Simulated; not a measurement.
# 2H-CrSSe monolayer in a perpendicular field, part 2 of 4

What dipole does a perpendicular field induce in the 2H-CrSSe monolayer, and does the gap follow? A positive field points along +c.

Plane-wave DFT, LDA, built-in PAW (the session's first sound run).

So far. Step 2 (Relaxing the slab): The lattice constant a goes from 3.125 to 3.045 Å.

## Step 3: Single point, field 0

A sawtooth potential applies the field, turning back in the middle of the vacuum. With the dipole correction the typed value is the field outside the slab. The induced dipole is small, so the SCF threshold is tight.

The cell differs from the one that the last finished run ended in (c 30.097 → 21.009 Å).

Contents of input.yaml:

```yaml
crystal:
  lattice:
    - [3.0445933622, 0.0, 0.0]
    - [-1.5222966811, 2.6366951958, 0.0]
    - [0.0, 0.0, 21.0085014479]
  atoms:
    - { symbol: Se, position: [0.3333333333, 0.6666666667, 0.4283979998] }
    - { symbol: Cr, position: [0.0, 0.0, 0.5042912201] }
    - { symbol: S, position: [0.3333333333, 0.6666666667, 0.5716020002] }
kpoints:
  mp_grid: { grid: [18, 18, 1] }
  band_path:
    path: [[0, 0, 0], [0.5, 0, 0], [0.33333333, 0.33333333, 0], [0, 0, 0]]
    npoints: 16
hamiltonian:
  xc: lda
scf:
  occupations: { method: fermi_dirac, width: 0.05 }
  convergence: { dr2_threshold: 1.0e-10 }
efield:
  axis: 3
  dipole_correction: true
  ramp_position: 0.97
  ramp_width: 0.06
  amplitude: 0
output:
  dos: { projected: true, e_range: [-6, 5] }
  bader: true
  write_potential: true
  write_density: true
  volumetric_format: npy
  elf: true
```

Started as:

```console
$ dft run input.yaml --threads 4 --pin off --max-ram 6144MiB --backend cpu --events-out ev --progress --plain --runs-dir out
```

Numbers of over 12 decimals in the logs are rounded to 6 here.

What it wrote:

```text
[...]
Crystal: 3 atoms, lattice volume = 168.649 Å³
Basis set: ecut = 420 eV, 3299 PW (Γ)
Bands: 22, of which v1, the nominal top of the filled ones, is band 18 counted from 1 (17 counted from 0)
Symmetry: 6 space group operations
[...]
k-points: 37 of 324 (time reversal used)
[...]
SCF iter   1: F=—  HF=-9577.736895 eV  |F-HF|=—  |Δ(HF+E_count)|=         —  Δρ=5.40e-3  dr2=1.78e-1  ethr=1.77e-3  p=-0.058 e·Å  D=-6.19e-2 V/Å  ΔV_dip=1.30 eV  dr2_dipole=3.45e-2  V_vac-E_F(+/−)=5.92/4.62 eV  ⟨swp⟩=9.4  Hψ=4742  notcnv=0
efield: sawtooth ramp at fractional position 0.9700 (set: `efield.ramp_position`, or a place that a band, a saddle search or an elastic batch's reference lends), width 0.0600; the density the first Hamiltonian is built on has a dipole p = -0.058 e·Å; the dipole correction subtracts the counter field D = -6.19e-2 V/Å, which shifts the + side's vacuum level by +1.30 eV against the − side's; the planar-averaged density in the ramp window peaks in size at 2.0e-5 e/Å³
[...]
SCF iter   2: F=—  HF=-9578.109252 eV  |F-HF|=—  |Δ(HF+E_count)|=   3.72e-1  Δρ=1.48e-2  dr2=3.71e0  ethr=4.94e-4  p=0.069 e·Å  D=7.41e-2 V/Å  ΔV_dip=-1.56 eV  dr2_dipole=9.11e-1  V_vac-E_F(+/−)=4.22/5.78 eV  ⟨swp⟩=4.4  Hψ=1942  notcnv=0  recentre
[...]
SCF iter  14: F=-9577.717697 eV  HF=-9577.717697 eV  |F-HF|=2.00e-11  |Δ(HF+E_count)|=  1.46e-11  Δρ=3.91e-8  dr2=1.45e-11  ethr=1.00e-12  p=-0.037 e·Å  D=-3.93e-2 V/Å  ΔV_dip=0.83 eV  dr2_dipole=2.51e-12  V_vac-E_F(+/−)=5.70/4.87 eV  ⟨swp⟩=2.0  Hψ=1258  notcnv=0
SCF 1 converged in 14 iterations: F = -9577.717697 eV  dr2 = 1.45e-11
[...]
NSCF: frozen V_eff on 49 k-points
efield: sawtooth ramp at fractional position 0.9700 (kept from the solve that this one continues, or follows in the run), width 0.0600; the density the first Hamiltonian is built on has a dipole p = -0.037 e·Å; the dipole correction subtracts the counter field D = -3.93e-2 V/Å, which shifts the + side's vacuum level by +0.83 eV against the − side's; the planar-averaged density in the ramp window peaks in size at 7.5e-6 e/Å³
[...]
SCF converged after 14 iterations
Free energy (F): -9577.717697 eV
[...]
Internal energy: -9577.717694 eV  (E = F + TS)
E sigma→0 (E₀):  -9577.717696 eV
Entropy (-TS):   -0.000003 eV (-0.001 meV/atom)
Fermi energy:    -0.343094 eV
Dipole field:    D = -0.039337 V/Å  (p = -0.036663 e·Å, saw-weighted, corrected)
Work function:   Φ+ = 5.6987 eV   Φ− = 4.8723 eV
Levels:          The Fermi level and band energies are counted from a zero that moves with the ramp; work functions are not
[...]
--- Band table (eV; the first three rows and the last of 37) ---
  k-point 0: bands = [... 14 lower, -2.8058, -1.7406, -1.7406, -0.9390, 2.2015, 2.2015, 2.6603, 2.6603]
  k-point 1: bands = [... 14 lower, -2.7824, -1.7931, -1.7646, -0.9380, 2.0457, 2.2043, 2.3652, 2.5902]
  k-point 2: bands = [... 14 lower, -2.7230, -1.9264, -1.8456, -0.9568, 1.6697, 1.7624, 2.1180, 2.4933]
  k-point 36: bands = [... 14 lower, -4.4467, -4.2748, -2.5533, -0.8463, 0.1345, 1.0827, 1.4292, 2.9296]
--- Bader charges: 3 sites ---
  site symbol  charge [e]  shift [e]
     0     Se     -0.3974     0.0012
     1     Cr      0.9401     0.0032
     2      S     -0.5427     0.0020
  estimated error of the sums over rays = 8.6e-4 e
```

Wall time 14 s (4 threads of Arm Neoverse V1, shared host); peak memory 0.52 GiB; 54 s of CPU time.

In the SCF lines HF is the Harris–Foulkes energy and dr2 the Hartree energy of the density residual, in eV; the loop may stop once dr2 is under the threshold and the program's other checks hold. Hψ counts applications of the Hamiltonian.

Numbers from this step:

| Quantity | Value |
| --- | --- |
| dipole along the normal | -0.03666 e·Å |
| gap along the path | 0.9808 eV |
| smallest direct gap along the path | 0.9808 eV |
| step between the vacuum levels | 0.8264 eV |
| ionisation energy, upper face | 6.202 eV |
| electron affinity, upper face | 5.221 eV |
| ionisation energy, lower face | 5.375 eV |
| gap, the smaller of path and mesh | 0.9808 eV |

Running mean over a fixed 2.8 Å (it still follows the layers) of the planar mean; the ramp of the sawtooth is left out. Table of electron's electrostatic potential energy less the Fermi level by z:

| z (Å) | electron's electrostatic potential energy less the Fermi level (eV) |
| --- | --- |
| 2.92 | 4.87 |
| 3.36 | 4.87 |
| 3.79 | 4.87 |
| 4.08 | 4.87 |
| 4.52 | 4.87 |
| 4.96 | 4.87 |
| 5.40 | 4.86 |
| 5.84 | 4.83 |
| 6.13 | 4.78 |
| 6.57 | 4.54 |
| 7.00 | 3.62 |
| 7.44 | 1.94 |
| 7.88 | 0.0828 |
| 8.32 | -1.75 |
| 8.61 | -2.94 |
| 9.05 | -5.15 |
| 9.48 | -7.36 |
| 9.92 | -8.31 |
| 10.36 | -8.59 |
| 10.65 | -8.85 |
| 11.09 | -9.03 |
| 11.53 | -8.08 |
| 11.96 | -5.75 |
| 12.40 | -3.17 |
| 12.69 | -1.70 |
| 13.13 | 0.490 |
| 13.57 | 2.85 |
| 14.01 | 4.74 |
| 14.44 | 5.46 |
| 14.88 | 5.64 |
| 15.17 | 5.67 |
| 15.61 | 5.69 |
| 16.05 | 5.70 |
| 16.49 | 5.70 |
| 16.92 | 5.70 |
| 17.22 | 5.70 |
| 17.65 | 5.70 |
| 18.09 | 5.70 |

The density of states has structure finer than the step of the table below, so its rows give means over 0.25 eV, whole bins alone (the curve runs from -6 to 2.46 eV). Peaks (eV: height): -4.320: 8.05, -2.140: 6.08, -0.930: 6.56, -0.600: 6.95, 0.780: 9.48, 1.030: 8.39, 1.690: 10.6.

The density of states by energy, zero at the Fermi level of the run, which the smearing sets inside the gap; means over each step:

energy (eV), density of states (states/eV a cell) and a bar:
```
    -5.75        2.9 #################
    -5.50        3.1 ##################
    -5.25        0.8 #####
    -5.00        0.7 ####
    -4.75        0.9 ######
    -4.50        2.7 ################
    -4.25        3.7 ######################
    -4.00        1.8 ###########
    -3.75        2.1 ############
    -3.50        2.1 ############
    -3.25        2.3 ##############
    -3.00        2.6 ################
    -2.75        1.9 ###########
    -2.50        2.1 #############
    -2.25        3.0 ##################
    -2.00        4.0 ########################
    -1.75        3.5 #####################
    -1.50        2.6 ################
    -1.25        0.7 ####
    -1.00        3.4 ####################
    -0.75        3.3 ####################
    -0.50        1.1 #######
    -0.25        0.0 
     0.00        0.0 
     0.25        0.0 
     0.50        0.5 ###
     0.75        4.6 ###########################
     1.00        5.0 ##############################
     1.25        2.4 ##############
     1.50        2.1 ############
     1.75        4.7 ############################
     2.00        2.0 ############
     2.25        1.5 #########
```

Projected DOS per atom over height of the atomic layer and energy from the Fermi level. Layers: Se Cr S from below.

Values in states/eV, 22 rows by 3 columns, each cell a mean:
```
0.32 0.65 0.52
0.49 1.55 0.88
0.49 1.48 0.57
0.65 2.78 0.36
0.52 2.76 0.29
0.01 0.08 0.00
0.00 0.00 0.00
0.03 0.38 0.08
0.35 2.62 0.67
0.19 0.71 0.27
1.05 1.41 0.59
1.32 1.13 1.32
0.73 1.13 0.74
0.49 0.79 0.56
0.60 1.12 0.83
0.57 0.72 0.75
0.66 0.47 0.78
1.26 0.86 1.27
0.56 0.31 0.55
0.26 0.16 0.29
0.68 0.61 0.94
0.82 0.58 1.01
```
Columns: height of the atomic layer (Å) from 9 to 12.0 (not evenly spaced); rows upwards: energy from the Fermi level (eV) from -5.96 to 2.41.

Electronic bands along the path, in eV, zero at the Fermi level of the run, which the smearing sets inside the gap:

| point | band 15 | band 16 | band 17 | band 18 | band 19 | band 20 | band 21 | band 22 |
| --- | --- | --- | --- | --- | --- | --- | --- | --- |
| Γ | -2.46 | -1.40 | -1.40 | -0.60 | 2.54 | 2.54 | 3.00 | 3.00 |
| halfway | -2.48 | -1.97 | -1.67 | -1.01 | 0.96 | 1.64 | 1.76 | 2.97 |
| M | -3.05 | -2.21 | -1.22 | -1.11 | 0.76 | 1.03 | 2.75 | 3.07 |
| halfway | -3.60 | -3.10 | -2.15 | -0.70 | 0.71 | 1.30 | 1.96 | 3.01 |
| K | -4.10 | -3.93 | -2.21 | -0.50 | 0.48 | 1.43 | 1.77 | 3.27 |
| halfway | -3.23 | -2.23 | -1.63 | -0.91 | 0.81 | 1.22 | 1.55 | 2.87 |
| Γ | -2.46 | -1.40 | -1.40 | -0.60 | 2.54 | 2.54 | 3.00 | 3.00 |

ELF in the ca plane at fractional y = 0.667, with atoms of Se and S within 0.2 Å of it. It is the smooth field of the valence electrons, not physical close to the nuclei.

Values, 5 rows by 16 columns, each cell a mean:
```
0.00 0.00 0.00 0.01 0.08 0.26 0.26 0.16 0.25 0.19 0.03 0.00 0.00 0.00 0.00 0.00
0.00 0.00 0.00 0.04 0.33 0.59 0.51 0.18 0.56 0.57 0.22 0.02 0.00 0.00 0.00 0.00
0.00 0.00 0.01 0.20 0.76 0.69 0.61 0.35 0.61 0.81 0.67 0.10 0.00 0.00 0.00 0.00
0.00 0.00 0.01 0.25 0.81 0.61 0.54 0.37 0.47 0.77 0.74 0.13 0.00 0.00 0.00 0.00
0.00 0.00 0.00 0.09 0.53 0.73 0.63 0.24 0.70 0.77 0.41 0.04 0.00 0.00 0.00 0.00
```
Columns run along c (16.0 Å, from fractional 0.16 to 0.92 of the cell), rows up along a (3.0 Å). Atoms in or near the plane, at fractional coordinates: Se at (0.43, 0.33), S at (0.57, 0.33).

Electrostatic potential energy in the ca plane at fractional y = 0.667, with atoms of Se and S within 0.2 Å of it. With pseudopotentials it is smooth inside the atoms' cores, unlike the true potential.

Ten even steps from '0' (-28 eV) to '9' (5 eV), each cell a mean:
```
99999999999999999988887544788899999999999999
99999999999999999988887534788999999999999999
99999999999999999875567766776789999999999999
99999999999999999732225777610158999999999999
99999999999999999625532787300017999999999999
99999999999999999525642787200017999999999999
99999999999999999732324787500048999999999999
99999999999999999874457766765689999999999999
```
Columns run along c (16.0 Å, from fractional 0.09 to 0.85 of the cell; values clipped at the 3rd and 97th percentile), rows up along a (3.0 Å). Atoms in or near the plane, at fractional coordinates: Se at (0.43, 0.33), S at (0.57, 0.33).

Valence density in the ca plane at fractional y = 0.667, with atoms of Se and S within 0.2 Å of it. It is the smooth field of the valence electrons, not physical close to the nuclei.

Ten steps, logarithmic in the rise over the least value, from '0' (0 e/Å³) to '9' (28 e/Å³), each cell a mean:
```
00000000000000000001111122111100000000000000
00000000000000000001111122111100000000000000
00000000000000000012221111222210000000000000
00000000000000000134542111233321000000000000
00000000000000000248973112332332000000000000
00000000000000000258973212332332000000000000
00000000000000000135642111233321000000000000
00000000000000000012222111222210000000000000
```
Columns run along c (16.0 Å, from fractional 0.09 to 0.85 of the cell), rows up along a (3.0 Å). Atoms in or near the plane, at fractional coordinates: Se at (0.43, 0.33), S at (0.57, 0.33).

The gap is 0.98 eV, with the valence edge 6.20 eV and the conduction edge 5.22 eV under the upper vacuum level.

## Step 4: Single point, field 0.03 V/Å

Changes to input.yaml since step 3:

```diff
@@ -24,6 +24,4 @@
   ramp_width: 0.06
-  amplitude: 0
+  amplitude: 0.03
 output:
-  dos: { projected: true, e_range: [-6, 5] }
-  bader: true
   write_potential: true
@@ -31,2 +29 @@
   volumetric_format: npy
-  elf: true
```

What it wrote:

```text
[...]
Crystal: 3 atoms, lattice volume = 168.649 Å³
Basis set: ecut = 420 eV, 3299 PW (Γ)
Bands: 22, of which v1, the nominal top of the filled ones, is band 18 counted from 1 (17 counted from 0)
Symmetry: 6 space group operations
[...]
k-points: 37 of 324 (time reversal used)
[...]
--- Band table (eV; the first three rows and the last of 37) ---
  k-point 0: bands = [... 14 lower, -2.8070, -1.7424, -1.7424, -0.9385, 2.2013, 2.2013, 2.6572, 2.6572]
  k-point 1: bands = [... 14 lower, -2.7835, -1.7949, -1.7667, -0.9375, 2.0456, 2.2043, 2.3619, 2.5869]
  k-point 2: bands = [... 14 lower, -2.7240, -1.9283, -1.8484, -0.9562, 1.6674, 1.7613, 2.1176, 2.4904]
  k-point 36: bands = [... 14 lower, -4.4475, -4.2764, -2.5545, -0.8480, 0.1329, 1.0811, 1.4275, 2.9276]
[key lines of the parts left out:]
SCF converged after 14 iterations
Free energy (F): -9577.716702 eV
Fermi energy:    -0.344427 eV
Dipole field:    D = -0.031832 V/Å  (p = -0.029667 e·Å, saw-weighted, corrected)
```

The job ended after 8 s (4 threads; peak memory 0.5 GiB).

The dipole is -0.0297 e·Å, 0.00700 e·Å from its value without field, and the gap 0.981 eV.

## Step 5: Single point, field -0.03 V/Å

Changes to input.yaml since step 4:

```diff
@@ -24,3 +24,3 @@
   ramp_width: 0.06
-  amplitude: 0.03
+  amplitude: -0.03
 output:
```

What it wrote:

```text
[...]
Crystal: 3 atoms, lattice volume = 168.649 Å³
Basis set: ecut = 420 eV, 3299 PW (Γ)
Bands: 22, of which v1, the nominal top of the filled ones, is band 18 counted from 1 (17 counted from 0)
Symmetry: 6 space group operations
[...]
k-points: 37 of 324 (time reversal used)
[...]
--- Band table (eV; the first three rows and the last of 37) ---
  k-point 0: bands = [... 14 lower, -2.8047, -1.7389, -1.7389, -0.9396, 2.2015, 2.2015, 2.6633, 2.6633]
  k-point 1: bands = [... 14 lower, -2.7813, -1.7914, -1.7626, -0.9387, 2.0458, 2.2043, 2.3684, 2.5933]
  k-point 2: bands = [... 14 lower, -2.7221, -1.9245, -1.8429, -0.9575, 1.6718, 1.7634, 2.1183, 2.4961]
  k-point 36: bands = [... 14 lower, -4.4460, -4.2732, -2.5522, -0.8446, 0.1361, 1.0842, 1.4308, 2.9316]
[key lines of the parts left out:]
SCF converged after 14 iterations
Free energy (F): -9577.718902 eV
Fermi energy:    -0.341827 eV
Dipole field:    D = -0.046849 V/Å  (p = -0.043664 e·Å, saw-weighted, corrected)
```

The job ended after 7.8 s (4 threads; peak memory 0.5 GiB).

The dipole is -0.0437 e·Å, -0.00700 e·Å from its value without field, and the gap 0.981 eV.

## Step 6: Single point, field 0.15 V/Å

Changes to input.yaml since step 5:

```diff
@@ -24,3 +24,3 @@
   ramp_width: 0.06
-  amplitude: -0.03
+  amplitude: 0.15
 output:
```

What it wrote:

```text
[...]
Crystal: 3 atoms, lattice volume = 168.649 Å³
Basis set: ecut = 420 eV, 3299 PW (Γ)
Bands: 22, of which v1, the nominal top of the filled ones, is band 18 counted from 1 (17 counted from 0)
Symmetry: 6 space group operations
[...]
k-points: 37 of 324 (time reversal used)
[...]
--- Band table (eV; the first three rows and the last of 37) ---
  k-point 0: bands = [... 14 lower, -2.8125, -1.7503, -1.7503, -0.9373, 2.1999, 2.1999, 2.6439, 2.6439]
  k-point 1: bands = [... 14 lower, -2.7889, -1.8030, -1.7759, -0.9361, 2.0441, 2.2034, 2.3477, 2.5731]
  k-point 2: bands = [... 14 lower, -2.7290, -1.9369, -1.8605, -0.9546, 1.6565, 1.7570, 2.1152, 2.4781]
  k-point 36: bands = [... 14 lower, -4.4513, -4.2839, -2.5599, -0.8560, 0.1253, 1.0738, 1.4198, 2.9188]
[key lines of the parts left out:]
SCF converged after 14 iterations
Free energy (F): -9577.714822 eV
Fermi energy:    -0.350468 eV
Dipole field:    D = -0.001785 V/Å  (p = -0.001664 e·Å, saw-weighted, corrected)
```

Wall time 7.8 s (4 threads); peak memory 0.5 GiB.

The dipole is -0.00166 e·Å, 0.0350 e·Å from its value without field, and the gap 0.981 eV.

## Step 7: Single point, field 0.25 V/Å

Changes to input.yaml since step 6:

```diff
@@ -24,3 +24,3 @@
   ramp_width: 0.06
-  amplitude: 0.15
+  amplitude: 0.25
 output:
```

What it wrote:

```text
[...]
Crystal: 3 atoms, lattice volume = 168.649 Å³
Basis set: ecut = 420 eV, 3299 PW (Γ)
Bands: 22, of which v1, the nominal top of the filled ones, is band 18 counted from 1 (17 counted from 0)
Symmetry: 6 space group operations
[...]
k-points: 37 of 324 (time reversal used)
[...]
--- Band table (eV; the first three rows and the last of 37) ---
  k-point 0: bands = [... 14 lower, -2.8182, -1.7580, -1.7580, -0.9372, 2.1977, 2.1977, 2.6319, 2.6319]
  k-point 1: bands = [... 14 lower, -2.7944, -1.8108, -1.7846, -0.9358, 2.0417, 2.2017, 2.3345, 2.5606]
  k-point 2: bands = [... 14 lower, -2.7341, -1.9450, -1.8717, -0.9543, 1.6453, 1.7530, 2.1121, 2.4669]
  k-point 36: bands = [... 14 lower, -4.4553, -4.2912, -2.5652, -0.8636, 0.1181, 1.0668, 1.4124, 2.9104]
[key lines of the parts left out:]
SCF converged after 14 iterations
Free energy (F): -9577.715824 eV
Fermi energy:    -0.356359 eV
Dipole field:    D = 0.023275 V/Å  (p = 0.021692 e·Å, saw-weighted, corrected)
```

The job ended after 8 s (4 threads; peak memory 0.5 GiB).

The dipole is 0.0217 e·Å, 0.0584 e·Å from its value without field, and the gap 0.982 eV.

## Step 8: Atoms held, field -0.25 V/Å

Changes to input.yaml since step 7:

```diff
@@ -24,4 +24,6 @@
   ramp_width: 0.06
-  amplitude: 0.25
+  amplitude: -0.25
 output:
+  dos: { projected: true, e_range: [-6, 5] }
+  bader: true
   write_potential: true
@@ -29 +31,2 @@
   volumetric_format: npy
+  elf: true
```

What it wrote:

```text
[...]
Crystal: 3 atoms, lattice volume = 168.649 Å³
Basis set: ecut = 420 eV, 3299 PW (Γ)
Bands: 22, of which v1, the nominal top of the filled ones, is band 18 counted from 1 (17 counted from 0)
Symmetry: 6 space group operations
[...]
k-points: 37 of 324 (time reversal used)
[...]
k-point 2: bands = [... 14 lower, -2.7178, -1.9134, -1.8255, -0.9647, 1.6818, 1.7709, 2.1178, 2.5144]
  k-point 36: bands = [... 14 lower, -4.4433, -4.2647, -2.5462, -0.8347, 0.1453, 1.0929, 1.4402, 2.9432]
--- Bader charges: 3 sites ---
  site symbol  charge [e]  shift [e]
     0     Se     -0.3865     0.0012
     1     Cr      0.9398     0.0031
     2      S     -0.5533     0.0019
  estimated error of the sums over rays = 8.8e-4 e
[key lines of the parts left out:]
SCF converged after 15 iterations
Free energy (F): -9577.734152 eV
Fermi energy:    -0.334722 eV
Dipole field:    D = -0.101904 V/Å  (p = -0.094976 e·Å, saw-weighted, corrected)
```

The job ended after 15 s (4 threads; peak memory 0.51 GiB; 56 s of CPU time).

The dipole is -0.0950 e·Å, -0.0583 e·Å from its value without field, and the gap 0.980 eV.

(Continued in part 3 of 4.)

[Logs are printed without paths, hosts, clocks, repeated set-up lines and the standing remarks that a program may print on its own settings, such as how far it seeks lower states.]

[Hosts, paths, dates, database ids (printed as entryN), source tags and the programs' standing remarks are cut or masked in the printed files.]

[Maps of the electrostatic potential energy from the program leave out the sawtooth potential of an applied field or a dipole correction, so their vacuum need not be flat; planar profiles and work functions include it.]

[The density of states shown here was stored with 400 of the rows of the run's finer table, so its peaks can read low, often by over a quarter, or be missed, and its means over a window can be off by a tenth or more.]
